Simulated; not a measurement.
# Electroresistance of NbB2/AlN/Mg, part 5 of 6

Both polarities of the barrier in NbB2/AlN/Mg, relaxed and compared. The lower electrode is NbB2 AlB2(0001), the upper one Mg hcp(0001); the barrier is AlN zinc blende(111) (whole bilayers). In the first transport cell, after relaxation, the nearest pair of electrode and barrier is B–N at 1.58 Å, along the normal, at the lower face and Mg–Al at 3.15 Å, at a slant, at the upper one. All share a net of side 3.11 Å, which strains the lower electrode by +0.0 %, the upper one by -2.5 % and the barrier by +0.0 %, against typed lattice constants near PBE's. The first steps treat the bulk electrodes alone.

PBE DFT, plane waves, PAW files (the session's first sound run).

So far. Step 6 (Conductance, polarity N face on the lower electrode …): G = 1.2e12 S/m² (1/G = 0.854 Ω µm²). The largest error estimate is 81 %, from the leads' potential steps. In the worse lead the potential repeats within 32 meV, which the program flags as too much for a lead, so G carries that doubt. By hand, Landauer's formula with T at one energy: G = (e²/h) ΣT / A = 3.874e-5 S × 0.00184 / 8.376 Å² = 8.5e11 S/m², with T summed over both spins.

## (8) Transmission over a wide range of energy, polarity Al face on the lower electrode, gap between the electrodes 12.45 Å

This step: PBE DFT, plane waves, PAW files; ballistic transmission by layer matching between semi-infinite leads.

System of this step: NbB2/AlN/Mg. The cell holds 42 atoms: 16 B, 7 Nb, 4 Al, 4 N and 11 Mg. Its edges and angles: a = 3.110 Å, b = 3.110 Å, c = 75.753 Å, α = 90.0°, β = 90.0°, γ = 120.0°. Regions: left electrode, 23 atoms (16 B and 7 Nb); barrier, 8 atoms (4 Al and 4 N); right electrode, 11 atoms (11 Mg). Vacuum lies along c.

A wide window again for the changed junction, to set beside the first polarity.

Input file input.yaml:

```yaml
crystal:
  lattice:
    - [3.11, 0.0, 0.0]
    - [-1.555, 2.6933390058, 0.0]
    - [0.0, 0.0, 75.7530041103]
  atoms:
    - { symbol: B, position: [0.33333333, 0.66666667, 0.0924055763] }
    - { symbol: B, position: [0.66666667, 0.33333333, 0.0924055763] }
    - { symbol: Nb, position: [0.0, 0.0, 0.1143836735] }
    - { symbol: B, position: [0.33333333, 0.66666667, 0.1363617706] }
    - { symbol: B, position: [0.66666667, 0.33333333, 0.1363617706] }
    - { symbol: Nb, position: [0.0, 0.0, 0.1583398678] }
    - { symbol: B, position: [0.33333333, 0.66666667, 0.180317965] }
    - { symbol: B, position: [0.66666667, 0.33333333, 0.180317965] }
    - { symbol: Nb, position: [0.0, 0.0, 0.2022960622] }
    - { symbol: B, position: [0.33333333, 0.66666667, 0.2242741594] }
    - { symbol: B, position: [0.66666667, 0.33333333, 0.2242741594] }
    - { symbol: Nb, position: [0.0, 0.0, 0.2462522565] }
    - { symbol: B, position: [0.33333333, 0.66666667, 0.2682303537] }
    - { symbol: B, position: [0.66666667, 0.33333333, 0.2682303537] }
    - { symbol: Nb, position: [0.0, 0.0, 0.2902084509] }
    - { symbol: B, position: [0.33333333, 0.66666667, 0.3121865481] }
    - { symbol: B, position: [0.66666667, 0.33333333, 0.3121865481] }
    - { symbol: Nb, position: [0.0, 0.0, 0.3341646452] }
    - { symbol: B, position: [0.33333333, 0.66666667, 0.3561427424] }
    - { symbol: B, position: [0.66666667, 0.33333333, 0.3561427424] }
    - { symbol: Nb, position: [0.0, 0.0, 0.3781208396] }
    - { symbol: B, position: [0.33333333, 0.66666667, 0.4006612511] }
    - { symbol: B, position: [0.66666667, 0.33333333, 0.4001819992] }
    - { symbol: Al, position: [0.0, 0.0, 0.4287209737] }
    - { symbol: "N", position: [0.66666667, 0.33333333, 0.4375360567] }
    - { symbol: Al, position: [0.66666667, 0.33333333, 0.463017795] }
    - { symbol: "N", position: [0.33333333, 0.66666667, 0.4710599118] }
    - { symbol: Al, position: [0.33333333, 0.66666667, 0.4965185606] }
    - { symbol: "N", position: [0.0, 0.0, 0.5045533563] }
    - { symbol: Al, position: [0.0, 0.0, 0.5300497498] }
    - { symbol: "N", position: [0.66666667, 0.33333333, 0.5378575684] }
    - { symbol: Mg, position: [0.66666667, 0.33333333, 0.5647797311] }
    - { symbol: Mg, position: [0.0, 0.0, 0.5978253985] }
    - { symbol: Mg, position: [0.66666667, 0.33333333, 0.6322441791] }
    - { symbol: Mg, position: [0.0, 0.0, 0.6666629597] }
    - { symbol: Mg, position: [0.66666667, 0.33333333, 0.7010817403] }
    - { symbol: Mg, position: [0.0, 0.0, 0.7355005208] }
    - { symbol: Mg, position: [0.66666667, 0.33333333, 0.7699193014] }
    - { symbol: Mg, position: [0.0, 0.0, 0.804338082] }
    - { symbol: Mg, position: [0.66666667, 0.33333333, 0.8387568626] }
    - { symbol: Mg, position: [0.0, 0.0, 0.8731756431] }
    - { symbol: Mg, position: [0.66666667, 0.33333333, 0.9075944237] }
kpoints:
  mp_grid: { grid: [12, 12, 1] }
scf:
  occupations: { method: fermi_dirac, width: 0.1 }
  max_iter: 150
hamiltonian:
  xc: pbe
output:
  transmission:
    kmesh: [12, 12]
    e_range: [-2.5, 2.5]
    de: 0.1
    leads: [[9, 12], [36, 38]]
  dos: { projected: true, e_range: [-6, 5], de: 0.05 }
  write_potential: true
  write_density: true
  volumetric_format: npy
```

Started as:

```
$ dft run input.yaml --threads 4 --pin off --max-ram 12288MiB --backend cpu --events-out ev --progress --plain --runs-dir out
```

Numbers of over 12 decimals in the logs are rounded to 6 here.

What it wrote:

```text
[...]
Crystal: 42 atoms, lattice volume = 634.529 Å³
Basis set: ecut = 420 eV, 12325 PW (Γ)
Bands: 183, of which v1, the nominal top of the filled ones, is band 141 counted from 1 (140 counted from 0)
Symmetry: 6 space group operations
[...]
k-points: 19 of 144 (time reversal used)
[...]
SCF iter   1: F=—  HF=-59232.903650 eV  |F-HF|=—  |Δ(HF+E_count)|=         —  Δρ=9.42e-3  dr2=1.74e2  ethr=1.77e-3  ⟨swp⟩=15.2  Hψ=24469  notcnv=0  defer=100
[...]
SCF iter  10: F=-59232.067891 eV  HF=-59232.067891 eV  |F-HF|=6.20e-9  |Δ(HF+E_count)|=   2.41e-8  Δρ=1.10e-6  dr2=1.73e-8  ethr=3.56e-11  ⟨swp⟩=20.4  Hψ=15738  notcnv=0
SCF 1 converged in 10 iterations: F = -59232.067891 eV  dr2 = 1.73e-8
[...]
transmission: 122 of 1216 steps passed
transmission: 244 of 1216 steps passed
[...]
transmission: 1216 of 1216 steps passed
[...]
SCF converged after 10 iterations
Free energy (F): -59232.067891 eV
[...]
Internal energy: -59231.669284 eV  (E = F + TS)
E sigma→0 (E₀):  -59231.868588 eV
Entropy (-TS):   -0.398607 eV (-9.491 meV/atom)
Fermi energy:    8.476852 eV
[...]
--- Band table (eV; the first three rows and the last of 19) ---
  k-point 0: bands = [... 137 lower, 7.2229, 7.4582, 7.4582, 7.5071, 7.6033, 7.9703, 7.9703, 8.0048, ... 38 higher]
  k-point 1: bands = [... 137 lower, 7.4227, 7.4423, 7.7270, 7.7835, 7.8983, 8.1116, 8.1274, 8.3900, ... 38 higher]
  k-point 2: bands = [... 137 lower, 7.7408, 7.8571, 7.8868, 8.0204, 8.0932, 8.2393, 8.4557, 8.5304, ... 38 higher]
  k-point 18: bands = [... 137 lower, 8.5159, 8.5211, 8.6012, 8.6937, 8.7469, 8.7631, 8.8730, 8.9735, ... 38 higher]
--- Transmission ---
  basis      : 73 plane waves across, 64 finite elements along
  points     : 19, standing for a mesh of 12 x 12
[...]
channels       : 1.326389e0 a spin
[...]
slowest decay  : 0.0214 /Å at (0.2500, 0.0000)
[...]
channels       : 8.402778e-1 a spin
[...]
slowest decay  : 0.0204 /Å at (0.1667, 0.1667)
  junction   : crystal 0 to crystal 1, 18.91 to 52.50 Å
    transmission   : 2.920449e-4 a spin
[...]
```

It took 2.3 min on 4 threads of Intel Xeon Platinum 8223CL at 3.00GHz (Skylake/Cascade Lake), shared host; peak memory 4 GiB.

This step gave:

- free energy: -59232.0679 eV
- Fermi energy: 8.477 eV
- transmission at the Fermi level (a spin, zone mean): 2.92e-4
- channels of the lower lead: 1.326
- channels of the upper lead: 0.8403
- potential step in the lower lead: 32.3 meV
- potential step in the upper lead: 12.9 meV

One spin. Transmission, zone mean against energy, zero at the Fermi level:

```csv
energy (eV),"transmission, zone mean"
-2.50,0.189
-2.30,0.106
-2.20,0.0797
-2.00,0.0735
-1.80,0.0395
-1.60,0.00873
-1.50,0.00107
-1.30,9.1e-4
-1.10,7.1e-4
-0.90,9.6e-4
-0.80,8.7e-4
-0.60,3.9e-4
-0.40,4.5e-4
-0.30,3.9e-4
-0.10,3.3e-4
0.00,2.9e-4
0.10,5.4e-4
0.30,3.2e-4
0.40,9.8e-4
0.60,6.2e-4
0.80,3.8e-4
0.90,4.1e-4
1.10,4.4e-4
1.30,4.7e-4
1.50,5.6e-4
1.60,6.9e-4
1.80,0.00114
2.00,0.00334
2.20,0.00167
2.30,0.00908
2.50,0.0789
```

One spin. Open channels, zone mean against energy, zero at the Fermi level:

```
energy (eV)  lower lead  upper lead
      -2.50       0.646       0.840
      -2.30       0.354       0.840
      -2.00       0.229       0.882
      -1.80       0.257       0.958
      -1.50       0.312       0.965
      -1.30       0.521       0.965
      -1.10       0.785        1.05
      -0.80       0.743       0.840
      -0.60        1.03       0.715
      -0.40        1.08       0.840
      -0.10        1.33        1.01
       0.00        1.33       0.840
       0.10        1.35       0.882
       0.40        1.75       0.979
       0.60        1.92       0.854
       0.80        2.12        1.19
       1.10        1.97        1.31
       1.30        2.12        1.23
       1.50        1.95        1.23
       1.80        1.72        1.19
       2.00        1.68        1.30
       2.30        2.15        1.38
       2.50        1.98        1.47
```

Transmission over k1 and k2. At 0.0000 eV from the Fermi level.

Ten even steps from '_' (0.00 × 1e-2) to '@' (1.04 × 1e-2):
```
________________________
________________________
________________________
________..__..__________
__________....__________
________....@@....______
____________....________
____________..__..______
________________________
________________________
________________________
________________________
```
Columns: k1 (b1) from -0.5 to 0.417; rows upwards: k2 (b2) from -0.5 to 0.417.

Open channels of the lower lead over k1 and k2. At 0.0000 eV from the Fermi level.

Ten even steps from '_' (0.00) to '@' (5.00):
```
::__::====::__::::::::::
::::__==::==__::::::__::
======__====__======::::
::==::==**::**==::==::::
::::====::****::====::::
________****@@****______
::::::====::****::====::
::::::==::==**::**==::==
==::::======__====__====
::::__::::::__==::==__::
::::::::::::__::====::__
__::::==::::__::::==::::
```
Columns: k1 (b1) from -0.5 to 0.417; rows upwards: k2 (b2) from -0.5 to 0.417.

Open channels of the upper lead over k1 and k2. At 0.0000 eV from the Fermi level.

Values, 12 rows by 12 columns:
```
2.00 0.00 1.00 1.00 1.00 1.00 0.00 2.00 0.00 0.00 0.00 0.00
1.00 1.00 1.00 0.00 0.00 0.00 1.00 1.00 1.00 0.00 3.00 0.00
1.00 1.00 0.00 1.00 1.00 1.00 1.00 0.00 1.00 1.00 0.00 0.00
1.00 1.00 0.00 1.00 1.00 1.00 1.00 1.00 0.00 1.00 1.00 0.00
2.00 1.00 0.00 1.00 1.00 1.00 1.00 1.00 1.00 0.00 1.00 2.00
2.00 0.00 1.00 1.00 1.00 1.00 1.00 1.00 1.00 1.00 1.00 0.00
2.00 2.00 1.00 0.00 1.00 1.00 1.00 1.00 1.00 1.00 0.00 1.00
1.00 0.00 1.00 1.00 0.00 1.00 1.00 1.00 1.00 1.00 0.00 1.00
1.00 0.00 0.00 1.00 1.00 0.00 1.00 1.00 1.00 1.00 0.00 1.00
1.00 0.00 3.00 0.00 1.00 1.00 1.00 0.00 0.00 0.00 1.00 1.00
2.00 0.00 0.00 0.00 0.00 2.00 0.00 1.00 1.00 1.00 1.00 0.00
2.00 2.00 1.00 1.00 1.00 2.00 2.00 2.00 1.00 1.00 1.00 2.00
```
Columns: k1 (b1) from -0.5 to 0.417; rows upwards: k2 (b2) from -0.5 to 0.417.

Projected DOS an atom over height of the atomic layer and energy from the Fermi level. Layers: B2 Nb B2 Nb B2 Nb B2 Nb B2 Nb B2 Nb B2 Nb B2 Al N Al N Al N Al N Mg Mg Mg Mg Mg Mg Mg Mg Mg Mg Mg; projections on atoms miss part of the total, and the computed bands can run out at the top of the range; a column is the mean of 3 neighbouring layers, the last of those left over.

Values in states/eV, 22 rows by 12 columns, each cell a mean:
```
0.14 0.23 0.19 0.27 0.32 0.30 0.23 0.16 0.02 0.02 0.02 0.03
0.24 0.36 0.31 0.37 0.29 0.42 0.30 0.15 0.04 0.03 0.04 0.07
0.39 0.51 0.33 0.39 0.21 0.23 0.15 0.12 0.05 0.06 0.06 0.05
0.64 0.55 0.42 0.62 0.44 0.21 0.10 0.10 0.07 0.06 0.05 0.07
0.66 1.06 0.66 1.04 0.68 0.25 0.07 0.08 0.07 0.07 0.07 0.07
0.61 1.07 0.66 1.12 0.64 0.12 0.03 0.09 0.11 0.09 0.09 0.10
0.47 0.79 0.50 0.81 0.52 0.05 0.01 0.06 0.07 0.07 0.06 0.10
0.43 0.81 0.47 0.76 0.39 0.03 0.01 0.07 0.09 0.08 0.12 0.14
0.34 0.79 0.45 0.75 0.46 0.06 0.01 0.08 0.15 0.15 0.15 0.16
0.27 0.62 0.38 0.64 0.44 0.07 0.01 0.07 0.14 0.15 0.11 0.12
0.22 0.42 0.29 0.47 0.26 0.02 0.01 0.08 0.14 0.13 0.14 0.12
0.38 0.31 0.21 0.33 0.16 0.02 0.01 0.11 0.14 0.14 0.15 0.19
0.37 0.22 0.12 0.19 0.14 0.03 0.04 0.14 0.17 0.19 0.20 0.25
0.23 0.16 0.09 0.18 0.31 0.17 0.44 0.54 0.25 0.26 0.27 0.30
0.38 0.25 0.13 0.22 0.38 0.34 1.03 0.76 0.25 0.27 0.27 0.32
0.26 0.29 0.17 0.29 0.33 0.50 1.03 0.59 0.28 0.28 0.28 0.31
0.42 0.46 0.32 0.48 0.38 0.47 0.98 0.48 0.28 0.28 0.28 0.29
0.78 0.70 0.53 0.68 0.48 0.52 0.65 0.38 0.23 0.23 0.21 0.28
0.45 0.77 0.69 0.79 0.64 0.42 0.47 0.31 0.30 0.30 0.29 0.25
0.43 0.89 0.76 0.88 0.53 0.42 0.41 0.31 0.20 0.20 0.20 0.20
0.29 0.47 0.44 0.48 0.44 0.27 0.34 0.34 0.22 0.23 0.22 0.17
0.34 0.39 0.39 0.38 0.35 0.30 0.65 0.49 0.17 0.14 0.17 0.11
```
Columns: height of the atomic layer (Å) from 8.66 to 68.8 (not evenly spaced); rows upwards: energy from the Fermi level (eV) from -6 to 5.

At the Fermi level the transmission is 2.9e-4, as a zone mean for one spin on this coarse mesh. At the Fermi level the layers of this cell's barrier hold from 0.0019 to 0.078 states an eV and atom. In the worse lead the potential repeats within 32 meV, which the program flags as too much for a lead, so G carries that doubt.

## (9) Conductance on a fine mesh, polarity Al face on the lower electrode, gap between the electrodes 12.45 Å

The conductance of the changed junction, on the mesh and energies of the first conductance run.

input.yaml, as its differences from that of step 8:

```diff
@@ -57,9 +57,5 @@
   transmission:
-    kmesh: [12, 12]
-    e_range: [-2.5, 2.5]
-    de: 0.1
+    kmesh: [30, 30]
+    e_range: [-0.26, 0.27]
+    de: 0.0375
     leads: [[9, 12], [36, 38]]
-  dos: { projected: true, e_range: [-6, 5], de: 0.05 }
-  write_potential: true
-  write_density: true
-  volumetric_format: npy
```

What it wrote:

```text
[...]
Crystal: 42 atoms, lattice volume = 634.529 Å³
Basis set: ecut = 420 eV, 12325 PW (Γ)
Bands: 183, of which v1, the nominal top of the filled ones, is band 141 counted from 1 (140 counted from 0)
Symmetry: 6 space group operations
[...]
k-points: 19 of 144 (time reversal used)
[...]
SCF iter   1: F=—  HF=-59232.903650 eV  |F-HF|=—  |Δ(HF+E_count)|=         —  Δρ=9.42e-3  dr2=1.74e2  ethr=1.77e-3  ⟨swp⟩=15.2  Hψ=24469  notcnv=0  defer=100
[...]
SCF iter  10: F=-59232.067891 eV  HF=-59232.067891 eV  |F-HF|=6.20e-9  |Δ(HF+E_count)|=   2.41e-8  Δρ=1.10e-6  dr2=1.73e-8  ethr=3.56e-11  ⟨swp⟩=20.4  Hψ=15738  notcnv=0
SCF 1 converged in 10 iterations: F = -59232.067891 eV  dr2 = 1.73e-8
[...]
transmission: 543 of 5369 steps passed
transmission: 1074 of 5369 steps passed
[...]
transmission: 5369 of 5369 steps passed
SCF converged after 10 iterations
Free energy (F): -59232.067891 eV
[...]
Internal energy: -59231.669284 eV  (E = F + TS)
E sigma→0 (E₀):  -59231.868588 eV
Entropy (-TS):   -0.398607 eV (-9.491 meV/atom)
Fermi energy:    8.476852 eV
[...]
--- Band table (eV; the first three rows and the last of 19) ---
  k-point 0: bands = [... 137 lower, 7.2229, 7.4582, 7.4582, 7.5071, 7.6033, 7.9703, 7.9703, 8.0048, ... 38 higher]
  k-point 1: bands = [... 137 lower, 7.4227, 7.4423, 7.7270, 7.7835, 7.8983, 8.1116, 8.1274, 8.3900, ... 38 higher]
  k-point 2: bands = [... 137 lower, 7.7408, 7.8571, 7.8868, 8.0204, 8.0932, 8.2393, 8.4557, 8.5304, ... 38 higher]
  k-point 18: bands = [... 137 lower, 8.5159, 8.5211, 8.6012, 8.6937, 8.7469, 8.7631, 8.8730, 8.9735, ... 38 higher]
--- Transmission ---
  basis      : 73 plane waves across, 59 finite elements along
  points     : 91, standing for a mesh of 30 x 30
[...]
filled         : 18.2 meV under the level at which it is neutral
    channels       : 1.345556e0 a spin
[...]
slowest decay  : 0.0465 /Å at (0.3333, 0.3333)
[...]
filled         : 26.3 meV under the level at which it is neutral
    channels       : 8.944444e-1 a spin
[...]
slowest decay  : 0.0141 /Å at (0.2667, 0.0333)
  junction   : crystal 0 to crystal 1, 18.91 to 52.50 Å
    transmission   : 1.554498e-3 a spin
[...]
resistance     : 2.0061e0 Ω µm² beyond half of each lead's own
```

Elapsed: 3.5 min, on 4 threads; peak memory 3.4 GiB.

Numbers from this step:

| Property | Result |
| --- | --- |
| transmission at the Fermi level (a spin, zone mean) | 0.001554 |
| channels of the lower lead | 1.346 |
| channels of the upper lead | 0.8944 |
| junction conductance | 4.98e11 S/m² |
| error estimates by source, in the log's order | 0.1, 3.6, 91.3, 37.1, 0.9 % |
| resistance-area product beyond the leads | 2.006 Ω um² |

One spin. The transmission, zone mean by energy, zero at the Fermi level:

| energy (eV) | transmission, zone mean |
| --- | --- |
| -0.260 | 3.8e-4 |
| -0.223 | 3.7e-4 |
| -0.185 | 3.7e-4 |
| -0.147 | 3.7e-4 |
| -0.110 | 3.8e-4 |
| -0.072 | 3.6e-4 |
| -0.035 | 0.00489 |
| 0.003 | 0.00155 |
| 0.040 | 2.6e-4 |
| 0.077 | 4.9e-4 |
| 0.115 | 4.9e-4 |
| 0.152 | 0.00134 |
| 0.190 | 5.7e-4 |
| 0.228 | 4.4e-4 |
| 0.265 | 4.6e-4 |

One spin. Open channels, zone mean against energy, zero at the Fermi level:

```csv
energy (eV),lower lead,upper lead
-0.260,1.15,0.808
-0.223,1.15,0.794
-0.185,1.19,0.828
-0.147,1.25,0.881
-0.110,1.31,0.894
-0.072,1.33,0.861
-0.035,1.29,0.854
0.003,1.35,0.894
0.040,1.35,0.841
0.077,1.38,0.868
0.115,1.42,0.901
0.152,1.46,0.901
0.190,1.44,0.908
0.228,1.46,0.908
0.265,1.56,0.968
```

Transmission over k1 and k2. At 0.0025 eV from the Fermi level; zeros and values more than six decades under the largest are shown at that floor.

log10 of the mean of each cell; the least values stand at a floor. Values, 12 rows by 16 columns:
```
-4.7 -6.7 -4.1 -3.6 -4.0 -3.9 -3.6 -5.0 -6.7 -3.9 -4.2 -5.0 -4.1 -4.6 -4.8 -3.8
-4.0 -4.3 -5.1 -4.3 -4.1 -4.5 -4.1 -4.6 -6.7 -4.4 -4.0 -5.4 -4.9 -4.5 -5.0 -5.6
-4.0 -3.6 -4.2 -4.0 -3.3 -3.5 -3.6 -3.3 -3.9 -4.0 -3.6 -4.0 -4.0 -4.4 -4.6 -4.1
-4.1 -4.2 -4.5 -3.5 -3.2 -3.1 -3.6 -3.4 -3.0 -3.4 -4.1 -4.4 -4.1 -4.5 -6.7 -5.0
-4.0 -3.6 -4.1 -3.6 -3.6 -3.4 -2.4 -1.7 -1.7 -3.6 -3.7 -3.6 -3.7 -3.6 -4.7 -3.8
-5.0 -5.1 -4.9 -3.7 -3.2 -3.1 -2.0 -1.3 -1.6 -1.4 -3.0 -3.1 -3.7 -4.9 -5.5 -4.7
-4.2 -4.3 -4.7 -4.5 -3.4 -3.3 -3.3 -2.5 -1.4 -1.4 -3.1 -3.4 -3.3 -4.0 -4.4 -4.8
-4.4 -4.2 -4.1 -3.6 -4.0 -4.0 -3.7 -3.3 -2.9 -3.1 -3.0 -3.4 -3.6 -4.2 -3.8 -3.6
-4.0 -4.9 -6.0 -4.1 -3.9 -4.2 -3.8 -3.2 -3.1 -3.5 -3.5 -3.1 -3.2 -3.9 -4.0 -4.0
-4.1 -4.4 -4.5 -4.3 -4.2 -4.0 -3.6 -4.5 -4.2 -3.5 -4.0 -3.6 -4.0 -5.3 -4.0 -3.6
-4.4 -4.8 -5.1 -4.4 -5.3 -5.3 -4.4 -4.9 -6.7 -4.3 -3.7 -4.2 -3.8 -4.0 -5.6 -5.4
-4.2 -4.0 -5.1 -4.1 -4.0 -4.6 -4.0 -4.3 -6.7 -4.5 -3.7 -4.0 -3.9 -3.7 -5.3 -4.8
```
Columns: k1 (b1) from -0.5 to 0.467; rows upwards: k2 (b2) from -0.5 to 0.467.

G = 5.0e11 S/m² (1/G = 2.01 Ω µm²), 0.43 times the step before of this kind. The largest error estimate is 91 %, from the mesh across the current. In the worse lead the potential repeats within 32 meV, which the program flags as too much for a lead, so G carries that doubt.

## (10) Electroresistance

This step: Tunnel electroresistance (G_up - G_down) / G_down from the conductances of both polarities, PBE DFT, plane waves, PAW files.

No new run: the two polarities are divided.

This step gave:

- conductance, first polarity (S/m²): 1.17e12
- conductance, second polarity (S/m²): 4.98e11
- electroresistance: 140 %

The two conductances carry error estimates of up to 81 % and 91 %, which the ratio inherits.

[end of part 5 of 6]

[Logs are printed without paths, hosts, clocks, repeated set-up lines and the standing remarks that a program may print on its own settings, such as how far it seeks lower states.]

[Hosts, paths, dates, database ids (printed as entryN), source tags and the programs' standing remarks are cut or masked in the printed files.]
